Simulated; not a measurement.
# RhCl3 monolayer in a perpendicular field

Wanted: the out-of-plane response of the RhCl3 monolayer. A positive field points along +c.

Program: an electronic-structure code. Level of theory: plane-wave DFT, PBE-D3(BJ), built-in PAW (set soft_1); PAW set soft_1. Results are calculated unless marked as measured.

## 1. The starting structure

The cell holds 8 atoms: 6 Cl and 2 Rh. Cell: a = 6.052 Å, b = 6.052 Å, c = 36.559 Å, α = 90.0°, β = 90.0°, γ = 120.0°. Vacuum lies along c.

## 2. Relaxing the slab

The starting cell is a guess, so the in-plane lattice and the atoms are relaxed first, with the slab cut off from its images along the normal.

input.yaml reads:

```yaml
crystal:
  lattice:
    - [6.0515, 0.0, 0.0]
    - [-3.02575, 5.240752731, 0.0]
    - [0.0, 0.0, 36.5594840013]
  atoms:
    - { symbol: Cl, position: [0.64, 0.0, 0.4622603535] }
    - { symbol: Cl, position: [0.0, 0.64, 0.4622603535] }
    - { symbol: Cl, position: [0.36, 0.36, 0.4622603535] }
    - { symbol: Rh, position: [0.3333333333, 0.6666666667, 0.5] }
    - { symbol: Rh, position: [0.6666666667, 0.3333333333, 0.5] }
    - { symbol: Cl, position: [0.36, 0.0, 0.5377396465] }
    - { symbol: Cl, position: [0.0, 0.36, 0.5377396465] }
    - { symbol: Cl, position: [0.64, 0.64, 0.5377396465] }
  periodic: [true, true, false]
kpoints:
  mp_grid: { grid: [6, 6, 1] }
hamiltonian:
  xc: pbe
  dispersion: d3bj
  pseudopotentials: { kind: paw, paw: { folder: soft_1 } }
scf:
  occupations: { method: fermi_dirac, width: 0.05 }
  convergence: { dr2_threshold: 1.0e-09 }
relax:
  f_tol: 0.004
  max_steps: 90
  cell: {}
output:
  write_potential: true
  write_density: true
  volumetric_format: npy
```

On the command line:

```console
$ dft run input.yaml --threads 2 --pin off --max-ram 3072MiB --backend cpu --events-out ev --progress --plain --runs-dir out
```

Numbers of over 12 decimals in the logs are rounded to 6 here.

The program printed:

```text
Warning: relax.cell: scf.convergence.dr2_threshold = 1e-9 eV is looser than the 4.91387113866e-10 eV advised for a relaxation that steers and ends on the stress (1e-10 eV for each atom of the cell: 8, times the square of relax.cell.stress_2d_tol = 0.05 N/m over 12.8 Å (the atoms' height at the walk's start and 5 Å past either face), 3.919e-2 GPa, over a crystal's default 0.05). What an SCF threshold leaves in a stress goes as its square root, and in the free energy as the threshold itself, and one threshold admits the most on a small cell: [figures from the program's tests cut] Set scf.convergence.dr2_threshold to 4.91387113866e-10 eV or tighter. [rest of the remark cut]
Engine: dft, aarch64-unknown-linux-gnu
Pseudopotentials: kind: paw
Pseudopotential: Cl, paw, valence charge 7, recommended cutoff 420 eV (normal), soft_1/Cl.paw
Pseudopotential: Rh, paw, valence charge 17, recommended cutoff 420 eV (normal), soft_1/Rh.paw
Functional definition: PBE
  parameter kappa = 0.804
  parameter beta = 0.066725
  exchange = pbe_x(kappa = kappa, mu = beta*pi^2/3)
  correlation = pbe_c(beta = beta)
Crystal: 8 atoms, lattice volume = 1159.463 Å³
Basis set: ecut = 420 eV, 22605 PW (Γ), exchange–correlation on 90×90×500 points (8 copies of the dense FFT grid, shifted against one another)
Bands: 46, of which v1, the nominal top of the filled ones, is band 38 counted from 1 (37 counted from 0)
Symmetry: 12 space group operations
Space group: P-31m (ITA 162), of the structure as read, at distance tolerance 1.1e-4 Å
k-points: 7 of 36
Non-local potential: Cl, projectors of the file, l = 0: 2, l = 1: 2, l = 2: 1
Non-local potential: Rh, projectors of the file, l = 0: 3, l = 1: 2, l = 2: 2, l = 3: 1
PAW form: soft (Blöchl's): semilocal exchange-correlation on the pseudo side does not see the compensation charge
PAW one-centre angular grid: Cl, 110 points (default); XC on 64 Gauss nodes
PAW one-centre angular grid: Rh, 590 points (default); XC on 64 Gauss nodes
Initial density: superposition of atomic densities (neutral atoms: chi_scale 0, normalization atom)
Initial wavefunctions: pseudopotential atomic-orbital guess
Functional: x = pbe(κ = 0.804, μ = 0.219515), c = pbe(β = 0.066725)
SCF iter   1: F=—  HF=-19291.375666 eV  |F-HF|=—  |Δ(HF+E_count)|=         —  Δρ=3.40e-2  dr2=1.15e1  ethr=3.10e-3  ⟨swp⟩=21.0  Hψ=2337  notcnv=0
preconditioner: auto → Resta (q_TF=auto, 1.732 Å⁻¹)  ε∞=1.7  [insulator: Δε(μ)=1.638 eV  Ē_g=9.815 eV  σ=0.050 eV  W_gap=1.00  n_scr=110 (ndim 8)  ℏωp=8.4 eV  f_vac=0.819  D(μ)=0.00/eV (n_scr^D=0)  ε∞_Penn≈1.7  vacuum switching on, ρ_ref=7.0e-3 e/Å³]
SCF iter   2: F=—  HF=-19291.944431 eV  |F-HF|=—  |Δ(HF+E_count)|=   5.69e-1  Δρ=2.94e-2  dr2=1.69e1  ethr=3.10e-3  ⟨swp⟩=6.9  Hψ=1040  notcnv=0  defer=2
SCF iter   3: F=—  HF=-19289.333938 eV  |F-HF|=—  |Δ(HF+E_count)|=    2.61e0  Δρ=1.12e-2  dr2=3.36e-1  ethr=3.10e-3  ⟨swp⟩=5.4  Hψ=941  notcnv=0
SCF iter   4: F=—  HF=-19289.291043 eV  |F-HF|=—  |Δ(HF+E_count)|=   4.29e-2  Δρ=1.54e-3  dr2=3.81e-2  ethr=4.42e-4  ⟨swp⟩=3.6  Hψ=620  notcnv=0  defer=2
SCF iter   5: F=—  HF=-19289.287104 eV  |F-HF|=—  |Δ(HF+E_count)|=   3.94e-3  Δρ=1.89e-4  dr2=4.06e-4  ethr=5.02e-5  ⟨swp⟩=3.4  Hψ=674  notcnv=0
SCF iter   6: F=—  HF=-19289.287380 eV  |F-HF|=—  |Δ(HF+E_count)|=   2.76e-4  Δρ=1.63e-4  dr2=2.82e-4  ethr=5.34e-7  ⟨swp⟩=3.4  Hψ=893  notcnv=0
SCF iter   7: F=—  HF=-19289.287287 eV  |F-HF|=—  |Δ(HF+E_count)|=   9.23e-5  Δρ=6.34e-5  dr2=3.96e-5  ethr=3.71e-7  ⟨swp⟩=2.6  Hψ=582  notcnv=0
SCF iter   8: F=—  HF=-19289.287231 eV  |F-HF|=—  |Δ(HF+E_count)|=   5.62e-5  Δρ=9.01e-6  dr2=1.34e-6  ethr=5.22e-8  ⟨swp⟩=2.7  Hψ=694  notcnv=0
SCF iter   9: F=—  HF=-19289.287163 eV  |F-HF|=—  |Δ(HF+E_count)|=   6.84e-5  Δρ=3.48e-6  dr2=1.27e-7  ethr=1.76e-9  ⟨swp⟩=3.1  Hψ=648  notcnv=0
SCF iter  10: F=—  HF=-19289.287163 eV  |F-HF|=—  |Δ(HF+E_count)|=  5.68e-10  Δρ=5.05e-7  dr2=3.19e-9  ethr=1.67e-10  ⟨swp⟩=3.0  Hψ=635  notcnv=0
SCF iter  11: F=-19289.287163 eV  HF=-19289.287163 eV  |F-HF|=1.46e-10  |Δ(HF+E_count)|=   1.83e-9  Δρ=1.43e-7  dr2=2.10e-10  ethr=1.32e-12  ⟨swp⟩=12.0  Hψ=2647  notcnv=0
SCF 1 converged in 11 iterations: F = -19289.287163 eV  dr2 = 2.10e-10
  greatest PAW one-centre occupation: 1.000 electrons in one spin orbital (limit 2), on the Rh atom at site 4 (counted from 0), in its partial waves of l = 0
relax step   1: F+E_penalty+E_count = -19289.28716271 eV  Δ(F+E_penalty+E_count) = +0.000e0 eV  max|allowed force component| = 4.664e-1 eV/Å  Δτ_max = 0.0000 Å  P = -1.279 N/m  Ω = 1159.463 Å³  fix = [c, alpha, beta]  reactions: c -0.000 N/m  (11 SCF iters, accepted)
Crystal: 8 atoms, lattice volume = 1147.290 Å³
Basis set: ecut = 420 eV, 22317 PW (Γ), exchange–correlation on 90×90×500 points (8 copies of the dense FFT grid, shifted against one another)
Initial density: handed on by an earlier stage of this run
Initial wavefunctions: those handed on with the density
iter 1 solved again at ethr=1.17e-4 eV; its pass at ethr=3.10e-3 eV (dr2=8.86e-2 eV) is discarded
SCF iter   1: F=—  HF=-19289.397788 eV  |F-HF|=—  |Δ(HF+E_count)|=         —  Δρ=4.34e-3  dr2=8.99e-2  ethr=1.17e-4  ⟨swp⟩=3.1  Hψ=1919  notcnv=0
preconditioner: auto → Resta (q_TF=auto, 1.735 Å⁻¹)  ε∞=1.8  [insulator: Δε(μ)=1.727 eV  Ē_g=9.546 eV  σ=0.050 eV  W_gap=1.00  n_scr=110 (ndim 8)  ℏωp=8.5 eV  f_vac=0.827  D(μ)=0.00/eV (n_scr^D=0)  ε∞_Penn≈1.8  vacuum switching on, ρ_ref=6.6e-3 e/Å³]
SCF iter   2: F=—  HF=-19289.376218 eV  |F-HF|=—  |Δ(HF+E_count)|=   2.16e-2  Δρ=1.90e-3  dr2=1.78e-2  ethr=1.17e-4  ⟨swp⟩=2.4  Hψ=483  notcnv=0
SCF iter   3: F=—  HF=-19289.375994 eV  |F-HF|=—  |Δ(HF+E_count)|=   2.24e-4  Δρ=1.03e-3  dr2=1.96e-2  ethr=2.35e-5  ⟨swp⟩=4.0  Hψ=798  notcnv=0
SCF iter   4: F=—  HF=-19289.372962 eV  |F-HF|=—  |Δ(HF+E_count)|=   3.03e-3  Δρ=2.63e-4  dr2=9.20e-4  ethr=2.35e-5  ⟨swp⟩=2.1  Hψ=524  notcnv=0
SCF iter   5: F=—  HF=-19289.372871 eV  |F-HF|=—  |Δ(HF+E_count)|=   9.15e-5  Δρ=5.55e-5  dr2=2.36e-5  ethr=1.21e-6  ⟨swp⟩=3.3  Hψ=677  notcnv=0
SCF iter   6: F=—  HF=-19289.372926 eV  |F-HF|=—  |Δ(HF+E_count)|=   5.57e-5  Δρ=1.50e-5  dr2=2.25e-6  ethr=3.10e-8  ⟨swp⟩=3.1  Hψ=728  notcnv=0
SCF iter   7: F=—  HF=-19289.372858 eV  |F-HF|=—  |Δ(HF+E_count)|=   6.80e-5  Δρ=4.08e-6  dr2=1.53e-7  ethr=2.95e-9  ⟨swp⟩=3.0  Hψ=712  notcnv=0
SCF iter   8: F=—  HF=-19289.372859 eV  |F-HF|=—  |Δ(HF+E_count)|=   2.15e-7  Δρ=7.78e-7  dr2=4.66e-9  ethr=2.01e-10  ⟨swp⟩=3.0  Hψ=713  notcnv=0
[...]
SCF iter   5: F=—  HF=-19289.404190 eV  |F-HF|=—  |Δ(HF+E_count)|=   4.17e-6  Δρ=2.62e-5  dr2=5.51e-6  ethr=2.28e-7  ⟨swp⟩=3.1  Hψ=666  notcnv=0
SCF iter   6: F=—  HF=-19289.404204 eV  |F-HF|=—  |Δ(HF+E_count)|=   1.40e-5  Δρ=5.25e-6  dr2=3.01e-7  ethr=7.25e-9  ⟨swp⟩=3.0  Hψ=734  notcnv=0
SCF iter   7: F=—  HF=-19289.404204 eV  |F-HF|=—  |Δ(HF+E_count)|=   2.62e-7  Δρ=1.33e-6  dr2=1.33e-8  ethr=3.96e-10  ⟨swp⟩=3.0  Hψ=692  notcnv=0
SCF iter   8: F=-19289.404204 eV  HF=-19289.404204 eV  |F-HF|=4.45e-9  |Δ(HF+E_count)|=   4.98e-8  Δρ=2.32e-7  dr2=5.11e-10  ethr=1.32e-12  ⟨swp⟩=9.4  Hψ=2884  notcnv=0
SCF 3 converged in 8 iterations: F = -19289.404204 eV  dr2 = 5.11e-10
relax step   3: F+E_penalty+E_count = -19289.40420414 eV  Δ(F+E_penalty+E_count) = -3.135e-2 eV  max|allowed force component| = 1.509e-2 eV/Å  Δτ_max = 0.0534 Å  P = -0.166 N/m  Ω = 1146.300 Å³  energy of the carried Pulay correction = +3.364e-4 eV  fix = [c, alpha, beta]  reactions: c -0.000 N/m  (8 SCF iters, accepted)
[...]
relax step   4: F+E_penalty+E_count = -19289.40563227 eV  Δ(F+E_penalty+E_count) = -1.428e-3 eV  max|allowed force component| = 2.847e-3 eV/Å  Δτ_max = 0.0053 Å  P = -0.083 N/m  Ω = 1141.246 Å³  energy of the carried Pulay correction = +4.665e-4 eV  fix = [c, alpha, beta]  reactions: c -0.000 N/m  (8 SCF iters, accepted)
[...]
relax step   5: F+E_penalty+E_count = -19289.40593291 eV  Δ(F+E_penalty+E_count) = -3.006e-4 eV  max|allowed force component| = 9.864e-4 eV/Å  Δτ_max = 0.0021 Å  P = +0.002 N/m  Ω = 1138.014 Å³  energy of the carried Pulay correction = +5.501e-4 eV  fix = [c, alpha, beta]  reactions: c +0.000 N/m  (7 SCF iters, accepted)
Initial wavefunctions: pseudopotential atomic-orbital guess (no wavefunctions were taken with the density)
iter 1 solved again at ethr=1.67e-6 eV; its pass at ethr=3.10e-3 eV (dr2=1.27e-3 eV) is discarded
SCF iter   1: F=—  HF=-19289.405353 eV  |F-HF|=—  |Δ(HF+E_count)|=         —  Δρ=1.13e-5  dr2=3.03e-7  ethr=1.67e-6  ⟨swp⟩=4.7  Hψ=3510  notcnv=0  defer=2
eigensolver tolerance schedule: the retry pair's looser diagonalisation over-reported the residual by 4189.94 of it (diagonalisation noise at an unbounded share of the residual, at the tolerance the schedule requests for it); recorded, not acted on — ethr = c·dr2/N_el stays at c = 1.0e-1
preconditioner: auto → Resta (q_TF=auto, 1.738 Å⁻¹)  ε∞=1.8  [insulator: Δε(μ)=1.731 eV  Ē_g=9.590 eV  σ=0.050 eV  W_gap=1.00  n_scr=110 (ndim 8)  ℏωp=8.5 eV  f_vac=0.825  D(μ)=0.00/eV (n_scr^D=0)  ε∞_Penn≈1.8  vacuum switching on, ρ_ref=6.7e-3 e/Å³]
SCF iter   2: F=—  HF=-19289.405375 eV  |F-HF|=—  |Δ(HF+E_count)|=   2.16e-5  Δρ=5.46e-6  dr2=1.37e-7  ethr=3.99e-10  ⟨swp⟩=4.9  Hψ=1200  notcnv=0  defer=1
SCF iter   3: F=—  HF=-19289.405375 eV  |F-HF|=—  |Δ(HF+E_count)|=   4.06e-8  Δρ=3.39e-6  dr2=6.93e-8  ethr=1.81e-10  ⟨swp⟩=3.1  Hψ=643  notcnv=0  defer=1
SCF iter   4: F=—  HF=-19289.405375 eV  |F-HF|=—  |Δ(HF+E_count)|=   1.15e-8  Δρ=1.55e-6  dr2=8.84e-9  ethr=9.12e-11  ⟨swp⟩=3.3  Hψ=581  notcnv=0  defer=1
SCF iter   5: F=—  HF=-19289.405375 eV  |F-HF|=—  |Δ(HF+E_count)|=   4.22e-9  Δρ=9.69e-7  dr2=3.07e-9  ethr=1.16e-11  ⟨swp⟩=2.4  Hψ=489  notcnv=0  defer=1
SCF iter   6: F=-19289.405375 eV  HF=-19289.405375 eV  |F-HF|=2.58e-10  |Δ(HF+E_count)|=   2.76e-9  Δρ=3.31e-7  dr2=2.77e-10  ethr=1.32e-12  ⟨swp⟩=28.0  Hψ=3198  notcnv=0
SCF 6 converged in 6 iterations: F = -19289.405375 eV  dr2 = 2.77e-10
relax step   6: F+E_penalty+E_count = -19289.40537465 eV  Δ(F+E_penalty+E_count) = +5.583e-4 eV  max|allowed force component| = 1.073e-3 eV/Å  Δτ_max = 0.0000 Å  P = +0.002 N/m  Ω = 1138.014 Å³  fix = [c, alpha, beta]  reactions: c +0.000 N/m  stress off target by 2.01e-3 N/m on what of the cell is left free  SCF on the basis re-selected at this cell (its energy is not comparable with the rows above)  (6 SCF iters)
basis re-selected at this cell: Δ(F+E_penalty+E_count) = +5.583e-4 eV, ΔP = +0.000 N/m vs the last step (what re-selecting the basis moved, of the pressure what is left beyond the Pulay correction that the steps carried, after the strain that the cell walked since its last selection, with what the two solves' SCF thresholds leave and, on support functions, any second-order correction that the steps lacked; it is no m [...]
WARN: The output density's exchange-correlation potential varies sharply where the density is thin. Do not read a vacuum level from v_tot or v_xc, or from such a field of the output density. On a cell that repeats whose density bears no net charge and no dipole along the vacuum's axis use v_es (v_loc + v_h of the components); under efield.dipole_correction with no amplitude use v_es + v_field, which holds any externa [...]
SCF converged after 6 iterations
Free energy (F): -19289.405375 eV
Harris-Foulkes:  -19289.405375 eV  (|F-HF|=2.58e-10)
Internal energy: -19289.405375 eV  (E = F + TS)
E sigma→0 (E₀):  -19289.405375 eV
Entropy (-TS):   -0.000000 eV (-0.000 meV/atom)
Fermi energy:    -5.721881 eV
--- Per-component energies (eV) ---
  E_band       = -1673.383840
  E_kinetic    = 1985.379714
  E_local      = -139225.794897  (includes V_loc(G=0)·N_el)
  E_nonlocal   = 785.222546
  E_hartree    = 68287.063119
  E_xc         = -1044.317693
  E_vxc        = -1200.014957  (∫ρ·V_xc dr)
  E_paw        = -11160.266721  (= ΣΔE_a)
  E_vpaw       = -592.302291  (= ΣTr[D̂ρ^β])
  E_aug_tail   = 0.000997  (compensation charges beyond the density's cutoff)
  E_ewald      = 61084.744099
  E_disp       = -1.436538  (pairwise vdW)
  E_smearing   = -0.000000  (= −TS)
  E_closure    = 0.000000  (closes the sum)
  Σ components = -19289.405375   (vs F -19289.405375, Δ=0.00e0)
--- Forces (eV/Å), atoms counted from 1 ---
  atom   1  Cl    -0.00009153    -0.00000000    -0.00107277
  atom   2  Cl     0.00004576    -0.00007927    -0.00107277
  atom   3  Cl     0.00004576     0.00007927    -0.00107277
  atom   4  Rh     0.00000000     0.00000000    -0.00000000
  atom   5  Rh     0.00000000    -0.00000000     0.00000000
  atom   6  Cl     0.00009153     0.00000000     0.00107277
  atom   7  Cl    -0.00004576     0.00007927     0.00107277
  atom   8  Cl    -0.00004576    -0.00007927     0.00107277
  max |Σ_I F_I| component: 2.67e-18 eV/Å
--- 2D stress c σ (N/m, compression-positive) ---
        0.002010       0.000000      -0.000000
       -0.000000       0.002010       0.000000
       -0.000000       0.000000       0.000000
  P = ½ c Tr σ = 0.0020 N/m
--- Band table (eV; the first three rows and the last of 7) ---
  k-point 0: bands = [... 34 lower, -7.1989, -6.9628, -6.7448, -6.7448, -4.7813, -4.7813, -4.4903, -4.4903, ... 4 higher]
  k-point 1: bands = [... 34 lower, -7.0998, -6.8693, -6.7709, -6.7110, -4.7866, -4.7619, -4.6193, -4.5142, ... 4 higher]
  k-point 2: bands = [... 34 lower, -7.1120, -6.8262, -6.7279, -6.6041, -4.7850, -4.7794, -4.6802, -4.5916, ... 4 higher]
  k-point 6: bands = [... 34 lower, -7.0385, -6.8925, -6.6981, -6.6981, -4.8094, -4.7076, -4.7076, -4.4915, ... 4 higher]
  the weakly bound empty levels are not read free of the cell's end (no_gap_told)
--- Relaxed structure (5 steps of the walk, 5 accepted, 1 SCFs on fresh bases) ---
  F+E_penalty+E_count = -19289.40537465 eV   max|allowed force component| = 1.073e-3 eV/Å   (the final SCF, on the basis selected at the relaxed cell)
  cell:  # Å, volume = 1138.0144 Å³
    - [5.995267, 0.0, 0]
    - [-2.997634, 5.192054, 0]
    - [0, 0, 36.5594840013]
  atoms:
    - { symbol: Cl, position: [0.649498, -8.482042819718569e-19, 0.464023] }
    - { symbol: Cl, position: [-5.551115123125783e-17, 0.649498, 0.464023] }
    - { symbol: Cl, position: [0.350502, 0.350502, 0.464023] }
    - { symbol: Rh, position: [0.333333, 0.666667, 0.5] }
    - { symbol: Rh, position: [0.666667, 0.333333, 0.5] }
    - { symbol: Cl, position: [0.350502, -8.482042819718629e-19, 0.535977] }
    - { symbol: Cl, position: [2.7755575615628914e-17, 0.350502, 0.535977] }
    - { symbol: Cl, position: [0.649498, 0.649498, 0.535977] }
```

Run time: 67 s. Hardware: 2 threads of Arm Neoverse V2, shared host; peak memory 1.3 GiB.

Relaxation path:

| step | energy less that of the first step (eV) | largest force component (eV/Å) | volume (Å³) |
| --- | --- | --- | --- |
| 1 | 0.0000 | 0.4664 | 1159.46 |
| 2 | -0.0857 | 0.2148 | 1147.29 |
| 3 | -0.1170 | 0.0151 | 1146.30 |
| 4 | -0.1185 | 0.0028 | 1141.25 |
| 5 | -0.1188 | 0.0010 | 1138.01 |
| 6* | -0.1182 | 0.0011 | 1138.01 |

Relaxation steps marked * repeat the geometry before them on a plane-wave basis chosen anew for their cell, so energy and pressure can jump there.

Forces are held to the 12 operations that the run works with; a distortion that breaks them can't arise in this run.

```csv
cell as run,before,after,change
a (Å),6.052,5.995,-0.9 %
b (Å),6.052,5.995,-0.9 %
```

The atoms that moved most (Å, along periodic axes as changes of fractional coordinates times the final cell, across vacuum about the mean position):

```
atom      dx      dy      dz  length
 Cl6  -0.057   0.000  -0.064   0.086
 Cl8   0.028   0.049  -0.064   0.086
 Cl7   0.028  -0.049  -0.064   0.086
 Cl1   0.057   0.000   0.064   0.086
 Cl3  -0.028  -0.049   0.064   0.086
 Cl2  -0.028   0.049   0.064   0.086
```

The lattice constant a goes from 6.052 to 5.995 Å.

(Continued in part 2 of 2.)

[Logs are printed without paths, hosts, clocks, repeated set-up lines and the standing remarks that a program may print on its own settings, such as how far it seeks lower states.]

[Hosts, paths, dates, database ids (printed as entryN), source tags and the programs' standing remarks are cut or masked in the printed files.]

[Maps of the electrostatic potential energy from the program leave out the sawtooth potential of an applied field or a dipole correction, so their vacuum need not be flat; planar profiles and work functions include it.]
